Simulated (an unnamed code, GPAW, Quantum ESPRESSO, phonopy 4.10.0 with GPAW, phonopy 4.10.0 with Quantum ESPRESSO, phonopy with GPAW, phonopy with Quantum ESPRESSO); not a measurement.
# LiSc (Pm-3m): converging finite-displacement phonons

Wanted: convergence of finite-displacement phonons of LiSc (Pm-3m).

Method: DFT PBE, scalar-relativistic, plane waves, JTH PAW pseudopotentials (first level), in Quantum ESPRESSO 7.5.

This is a report of a sequence of runs, with most program output left out.

The structure was built from a prototype and need not be the compound's stable phase.

## 1. The starting structure

The structure is cubic, space group Pm-3m (No. 221). The conventional cell has a = 3.522 Å, b = 3.522 Å, c = 3.522 Å, α = 90.00°, β = 90.00°, γ = 90.00°. Li has 8 Sc at 3.05 Å nearest. Sc has 8 Li at 3.05 Å nearest. Farther neighbours are not listed.

## 2. A probe with smearing

A cheap run with smearing and empty bands tells whether the crystal has a gap, which sets the smearing width and the k meshes later on.

This step: DFT PBE, scalar-relativistic, plane waves, PAW; PAW set soft_1 (unnamed code).

File input.yaml:

```yaml
crystal:
  lattice:
    - [3.52230651, 0.0, 0.0]
    - [0.0, 3.52230651, 0.0]
    - [0.0, 0.0, 3.52230651]
  atoms:
    - { symbol: Li, position: [0.0, 0.0, 0.0] }
    - { symbol: Sc, position: [0.5, 0.5, 0.5] }
kpoints:
  mp_grid: { grid: [6, 6, 6] }
hamiltonian:
  xc: pbe
  pseudopotentials: { kind: paw, paw: { folder: soft_1 } }
scf:
  occupations: { method: gaussian, width: 0.1 }
output:
  forces: true
  stress: true
  eigenvalues: true
```

On the command line:

```
$ dft run input.yaml --threads 2 --pin off --max-ram 5120MiB --backend cpu --events-out ev --progress --plain --runs-dir out
```

Elapsed: 0.87 s, on 2 threads of Arm Neoverse V2, shared host; peak memory 0.27 GiB; 1.1 s of CPU time.

Numbers from this step:

| Property | Result |
| --- | --- |
| pressure | -1.079 GPa |
| volume per atom | 21.85 Å³ |
| gap on the k-mesh | 0 eV |

No gap opens on this mesh, so smearing is kept; the start stands at -1.1 GPa.

## 3. Relaxing the cell, Quantum ESPRESSO PBE

A level has its own equilibrium cell, which is sought here; levels that aren't relaxed below take the first one's cell. Plane waves with JTH PAW potentials: the basis doesn't move with the atoms and converges with the cutoff.

This step: DFT PBE, scalar-relativistic, plane waves, JTH PAW pseudopotentials (Quantum ESPRESSO 7.5).

File relax.py:

```python
import os
import numpy as np
from ase.io import read, write
from ase.calculators.espresso import Espresso, EspressoProfile
from ase.constraints import FixSymmetry
from ase.optimize import BFGS
from ase.filters import FrechetCellFilter

def calculator(label):
    return Espresso(profile=EspressoProfile(command='mpirun -n 2 pw.x -nk 2', pseudo_dir=os.path.abspath('pseudo')), directory=label,
                    pseudopotentials={'Li': 'Li.upf', 'Sc': 'Sc.upf'}, kpts=(12, 12, 12),
                    input_data=dict(ecutwfc=68.0, ecutrho=340.0, occupations='smearing', smearing='fd', degauss=0.00735, conv_thr=1e-10,
                                    mixing_beta=0.7, electron_maxstep=200, tprnfor=True, tstress=True))

atoms = read('POSCAR')
atoms.set_constraint(FixSymmetry(atoms, symprec=1e-3))
atoms.calc = calculator('relax')
opt = BFGS(FrechetCellFilter(atoms), trajectory='relax.traj')
if not opt.run(fmax=0.002, steps=80):
    raise RuntimeError('relaxation not converged')
print('cell', atoms.cell.cellpar().round(4), 'volume per atom', round(atoms.get_volume() / len(atoms), 4))
```

File POSCAR:

```
Li Sc
 1.0000000000000000
     3.5223065099999999    0.0000000000000000    0.0000000000000000
     0.0000000000000000    3.5223065099999999    0.0000000000000000
     0.0000000000000000    0.0000000000000000    3.5223065099999999
 Li  Sc 
   1   1
Direct
  0.0000000000000000  0.0000000000000000  0.0000000000000000
  0.5000000000000000  0.5000000000000000  0.5000000000000000
```

On the command line:

```
$ python relax.py
```

Hardware: 2 MPI ranks.

Step by step:

| step | energy less that of the first step (eV) | volume (Å³) |
| --- | --- | --- |
| 1 | 0.0000 | 43.70 |
| 2 | -0.0007 | 43.58 |
| 3 | -0.0035 | 42.46 |
| 4 | -0.0035 | 42.49 |

| conventional cell, symmetrised | before | after | change |
| --- | --- | --- | --- |
| a (Å) | 3.522 | 3.489 | -0.9 % |
| b (Å) | 3.522 | 3.489 | -0.9 % |
| c (Å) | 3.522 | 3.489 | -0.9 % |
| volume (Å³/atom) | 21.85 | 21.24 | -2.8 % |

Final coordinates:

```cif
data_structure
_symmetry_space_group_name_H-M 'P 1'
_symmetry_Int_Tables_number 1
_cell_length_a 3.4894
_cell_length_b 3.4894
_cell_length_c 3.4894
_cell_angle_alpha 90.000
_cell_angle_beta 90.000
_cell_angle_gamma 90.000
_cell_volume 42.49
loop_
_atom_site_label
_atom_site_type_symbol
_atom_site_fract_x
_atom_site_fract_y
_atom_site_fract_z
_atom_site_occupancy
Li1 Li 0.00000 0.00000 0.00000 1
Sc2 Sc 0.50000 0.50000 0.50000 1
```

Numbers from this step:

```yaml
volume_per_atom: 21.24 Å³
```

The cutoff is raised for this step, since the stress converges more slowly than the forces and a low one would shrink the cell.

## 4. Forces on displaced atoms, Quantum ESPRESSO PBE (own cell)

At the zone centre all cells move alike, so single atoms of the unit cell are moved, by 0.02 Å along the few directions that symmetry leaves unlike. A plane-wave run of another program serves as the yardstick of the series.

File forces.py:

```python
import os
import numpy as np
from ase.io import read, write
from ase.calculators.espresso import Espresso, EspressoProfile
from glob import glob

def calculator(label):
    return Espresso(profile=EspressoProfile(command='mpirun -n 2 pw.x -nk 2', pseudo_dir=os.path.abspath('pseudo')), directory=label,
                    pseudopotentials={'Li': 'Li.upf', 'Sc': 'Sc.upf'}, kpts=(12, 12, 12),
                    input_data=dict(ecutwfc=50.0, ecutrho=250.0, occupations='smearing', smearing='fd', degauss=0.00735, conv_thr=1e-10,
                                    mixing_beta=0.7, electron_maxstep=200, tprnfor=True, tstress=False))

forces = []
for name in sorted(glob('POSCAR-*')):
    atoms = read(name, format='vasp')
    atoms.calc = calculator(name.replace('POSCAR', 'disp'))
    forces.append(atoms.get_forces())
    print(name, 'energy', round(atoms.get_potential_energy(), 6), 'eV  largest force', round(float(abs(forces[-1]).max()), 5), 'eV/A', flush=True)
np.save('forces.npy', np.array(forces))
```

File POSCAR:

```
Li Sc
 1.0000000000000000
     3.4893985000000010    0.0000000000000000    0.0000000000000000
     0.0000000000000000    3.4893985000000010    0.0000000000000000
     0.0000000000000000    0.0000000000000000    3.4893985000000010
 Li  Sc 
   1   1
Direct
  0.0000000000000000  0.0000000000000000  0.0000000000000000
  0.5000000000000000  0.5000000000000000  0.5000000000000000
```

File displace.py:

```python
import phonopy
from phonopy.interface.calculator import read_crystal_structure, write_supercells_with_displacements

cell, info = read_crystal_structure('POSCAR', interface_mode='vasp')
ph = phonopy.Phonopy(cell, supercell_matrix=[1, 1, 1], primitive_matrix='P')
ph.generate_displacements(distance=0.02)
write_supercells_with_displacements('vasp', ph.supercell, ph.supercells_with_displacements)
ph.save('phonopy_disp.yaml')
print(len(ph.supercells_with_displacements), 'displaced supercells of', len(ph.supercell), 'atoms')
```

On the command line:

```
$ python displace.py
$ python forces.py
```

The largest force component is 0.056 eV/Å. The forces are taken at 50 Ry, well under the cutoff of the relaxation, so they carry a larger basis error.

## 5. Force constants by phonopy, Quantum ESPRESSO PBE (own cell)

Forces over shifts give the constants, symmetry fills in the rest, and the drift of the forces is removed so that the acoustic modes vanish at Γ.

File phonons.py:

```python
import numpy as np
import phonopy

ph = phonopy.load('phonopy_disp.yaml', produce_fc=False, is_nac=False)
f = np.load('forces.npy')
ph.forces = f - f.mean(axis=1, keepdims=True)
ph.produce_force_constants()
ph.symmetrize_force_constants()
ph.run_qpoints([[0, 0, 0]])
print('THz', np.round(ph.qpoints.frequencies[0], 3))
ph.set_irreps([0, 0, 0], degeneracy_tolerance=0.05)
ph.show_irreps()
```

On the command line:

```
$ python phonons.py
```

Numbers from this step:

| Item | Value |
| --- | --- |
| highest optical zone-centre mode (no LO-TO term) | 354.7 cm⁻¹ |
| lowest optical zone-centre mode | 354.7 cm⁻¹ |

No LO-TO term; unit eigenvectors of the mass-weighted matrix. The modes at Γ (shares of kinetic energy by element, %):

| mode | frequency (cm⁻¹) | symmetry | Li % | Sc % |
| --- | --- | --- | --- | --- |
| 1 | 0.0 | T1u | 13 | 87 |
| 2 | 0.0 | T1u | 13 | 87 |
| 3 | 0.0 | T1u | 13 | 87 |
| 4 | 354.7 | T1u | 87 | 13 |
| 5 | 354.7 | T1u | 87 | 13 |
| 6 | 354.7 | T1u | 87 | 13 |

Displacements in mode 4 (354.7 cm⁻¹), the largest set to 1:
```
Li1  0.00  0.00  1.00
Sc2  0.00  0.00 -0.15
```

The lowest optical mode at Γ lies at 355 cm⁻¹.

## 6. Forces on displaced atoms, grid spacing 0.13 Å

On a coarse grid the energy ripples as an atom moves between points, which second derivatives magnify. Atomic orbitals (dzp) on a grid make a smaller and less complete basis than plane waves.

This step: DFT PBE, scalar-relativistic, numerical atomic orbitals (dzp), GPAW PAW setups (GPAW 26.7.0).

File forces.py:

```python
import os
import numpy as np
from ase.io import read, write
from gpaw import GPAW, FermiDirac
from glob import glob
from ase.parallel import parprint, world

def calculator(label):
    return GPAW(mode='lcao', basis='dzp', h=0.13, xc='PBE', kpts={'size': (12, 12, 12), 'gamma': True},
                occupations=FermiDirac(0.1), convergence={'density': 1e-7}, maxiter=200, txt=label + '.txt')

forces = []
for name in sorted(glob('POSCAR-*')):
    atoms = read(name, format='vasp')
    atoms.calc = calculator(name.replace('POSCAR', 'disp'))
    forces.append(atoms.get_forces())
    parprint(name, 'energy', round(atoms.get_potential_energy(), 6), 'eV  largest force', round(float(abs(forces[-1]).max()), 5), 'eV/A', flush=True)
if world.rank == 0:
    np.save('forces.npy', np.array(forces))
```

POSCAR is that of step 4.

displace.py is that of step 4.

On the command line:

```
$ python displace.py
$ mpirun -n 2 gpaw python forces.py
```

The run was cut off at its time limit.

The time allotted to this level ran out, so this level gives no phonons.

## 7. Displaced cells, grid spacing 0.28 Å

forces.py, as its differences from that of step 6:

```diff
@@ -8,3 +8,3 @@
 def calculator(label):
-    return GPAW(mode='lcao', basis='dzp', h=0.13, xc='PBE', kpts={'size': (12, 12, 12), 'gamma': True},
+    return GPAW(mode='lcao', basis='dzp', h=0.28, xc='PBE', kpts={'size': (12, 12, 12), 'gamma': True},
                 occupations=FermiDirac(0.1), convergence={'density': 1e-7}, maxiter=200, txt=label + '.txt')
```

POSCAR is that of step 6.

displace.py is that of step 6.

The largest force component is 0.055 eV/Å.

## 8. From forces to phonons, grid spacing 0.28 Å

phonons.py is that of step 5.

On the command line:

```
$ python phonons.py
```

The highest optical mode goes from 355 cm⁻¹ in the first run to 350 cm⁻¹ in the same cell.

## 9. Side by side: Quantum ESPRESSO PBE JTH PAW 50 (own cell) and GPAW PBE dzp, h 0.28

Both runs label their modes, so like is set beside like.

Worked out from the results:

| Quantity | Value |
| --- | --- |
| root-mean-square difference | 4.8 cm⁻¹ |
| largest difference | 4.8 cm⁻¹ |

Optical modes, paired by symmetry label. Frequencies side by side, by row:

| q (reciprocal lattice) | mode | Quantum ESPRESSO PBE JTH PAW 50 (own cell) (cm⁻¹) | GPAW PBE dzp, h 0.28 (cm⁻¹) |
| --- | --- | --- | --- |
| 0 0 0 | 4 | 354.7 | 349.9 |
| 0 0 0 | 5 | 354.7 | 349.9 |
| 0 0 0 | 6 | 354.7 | 349.9 |

The largest difference on the solved modes is 4.8 cm⁻¹, 1.4 % of the first level's highest frequency, on a mode that goes from 355 to 350 cm⁻¹.

## 10. Forces on displaced atoms, grid spacing 0.24 Å

forces.py, as its differences from that of step 7:

```diff
@@ -8,3 +8,3 @@
 def calculator(label):
-    return GPAW(mode='lcao', basis='dzp', h=0.28, xc='PBE', kpts={'size': (12, 12, 12), 'gamma': True},
+    return GPAW(mode='lcao', basis='dzp', h=0.24, xc='PBE', kpts={'size': (12, 12, 12), 'gamma': True},
                 occupations=FermiDirac(0.1), convergence={'density': 1e-7}, maxiter=200, txt=label + '.txt')
```

POSCAR is that of step 7.

displace.py is that of step 7.

On the command line:

```
$ python displace.py
$ mpirun -n 2 gpaw python forces.py
```

The run was cut off at its time limit.

The time allotted to this level ran out, so this level gives no phonons.

## 11. Forces on displaced atoms, grid spacing 0.2 Å

forces.py, as its differences from that of step 10:

```diff
@@ -8,3 +8,3 @@
 def calculator(label):
-    return GPAW(mode='lcao', basis='dzp', h=0.24, xc='PBE', kpts={'size': (12, 12, 12), 'gamma': True},
+    return GPAW(mode='lcao', basis='dzp', h=0.2, xc='PBE', kpts={'size': (12, 12, 12), 'gamma': True},
                 occupations=FermiDirac(0.1), convergence={'density': 1e-7}, maxiter=200, txt=label + '.txt')
```

POSCAR is that of step 10.

displace.py is that of step 10.

The run was cut off at its time limit.

The time allotted to this level ran out, so this level gives no phonons.

## 12. Forces on displaced atoms, grid spacing 0.17 Å

forces.py, as its differences from that of step 11:

```diff
@@ -8,3 +8,3 @@
 def calculator(label):
-    return GPAW(mode='lcao', basis='dzp', h=0.2, xc='PBE', kpts={'size': (12, 12, 12), 'gamma': True},
+    return GPAW(mode='lcao', basis='dzp', h=0.17, xc='PBE', kpts={'size': (12, 12, 12), 'gamma': True},
                 occupations=FermiDirac(0.1), convergence={'density': 1e-7}, maxiter=200, txt=label + '.txt')
```

POSCAR is that of step 11.

displace.py is that of step 11.

The run was cut off at its time limit.

The time allotted to this level ran out, so this level gives no phonons.

## 13. All levels side by side

Results are set side by side.

Optical modes at the zone centre, no LO-TO term. Levels:

| level | volume (Å³/atom) | highest (cm⁻¹) | median (cm⁻¹) | lowest optical (cm⁻¹) | imaginary modes |
| --- | --- | --- | --- | --- | --- |
| Quantum ESPRESSO PBE JTH PAW 50 (own cell) | 21.24 | 354.7 | 354.7 | 354.7 | 0 |
| GPAW PBE dzp, h 0.28 | 21.24 | 349.9 | 349.9 | 349.9 | 0 |

The highest mode spans 349.9 to 354.7 cm⁻¹ over the rows.

## 14. Outcome

- space group after relaxation: Pm-3m
- highest and lowest optical mode, Quantum ESPRESSO PBE JTH PAW 50 (own cell): 355 and 355 cm⁻¹
- highest and lowest optical mode, GPAW PBE dzp, h 0.28: 350 and 350 cm⁻¹
- highest optical zone-centre mode (no LO-TO term) (first level): 354.7 cm⁻¹

**Reading.** No other member stays within 4 cm⁻¹ of the first run. With Quantum ESPRESSO PBE the optical modes of LiSc at the zone centre lie at 355 cm⁻¹, so it is stable at Γ. No row of the table has an imaginary mode at the zone centre; other wavevectors were not solved. All members share one cell. These are harmonic frequencies at zero temperature: anharmonic shifts and linewidths and thermal expansion are left out. In a metal the frequencies hang on the k mesh and the smearing, most of all near Kohn anomalies. The structure is a hypothetical one, built on a prototype. The electrons are smeared by 0.1 eV in the forces, which acts like an electron temperature; in a metal or semimetal, modes can move by several per cent with it and with the k mesh.

[Host names and launcher messages were left out of these logs when they were recorded.]

[Logs are printed without paths, hosts, clocks, repeated set-up lines and the standing remarks that a program may print on its own settings, such as how far it seeks lower states.]

[Hosts, paths, dates, database ids (printed as entryN), source tags and the programs' standing remarks are cut or masked in the printed files.]
